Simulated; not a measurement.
```xyz
8
Lattice="-3.630 3.630 3.143 3.630 -3.630 3.143 3.630 3.630 -3.143" Properties=species:S:1:pos:R:3 pbc="T T T" subject="Na2MgSiS4, from a guessed structure to a relaxed one" method="DFT, PBE, plane-wave PAW, files of the set soft_1, scalar-relativistic, no spin, cell and ions relaxed at zero pressure; PAW set soft_1" program="unnamed code" settings="cutoff 420 eV, 6×6×6 k-mesh, Fermi-Dirac occupations, smearing width 0.05 eV, PAW set soft 1" cost="1 run, 18 s in all on 4 threads of Arm Neoverse V1, shared host (the runs of this entry)" space_group_relaxed="I-42m" conventional_cell="a = 7.261, b = 7.261, c = 6.286 Å; α = 90.0°, β = 90.0°, γ = 90.0°" volume_per_atom="20.71 Å³ (guess 21.06)"
S     1.205    1.205    1.322
S     2.426    2.426   -1.821
S     1.205   -1.205    4.964
S    -1.205    1.205    4.964
Si    0.000    0.000    0.000
Mg    0.000    0.000    3.143
Na    3.630    0.000    0.000
Na    0.000    3.630    0.000
```

[Logs are printed without paths, hosts, clocks, repeated set-up lines and the standing remarks that a program may print on its own settings, such as how far it seeks lower states.]

[Hosts, paths, dates, database ids (printed as entryN), source tags and the programs' standing remarks are cut or masked in the printed files.]
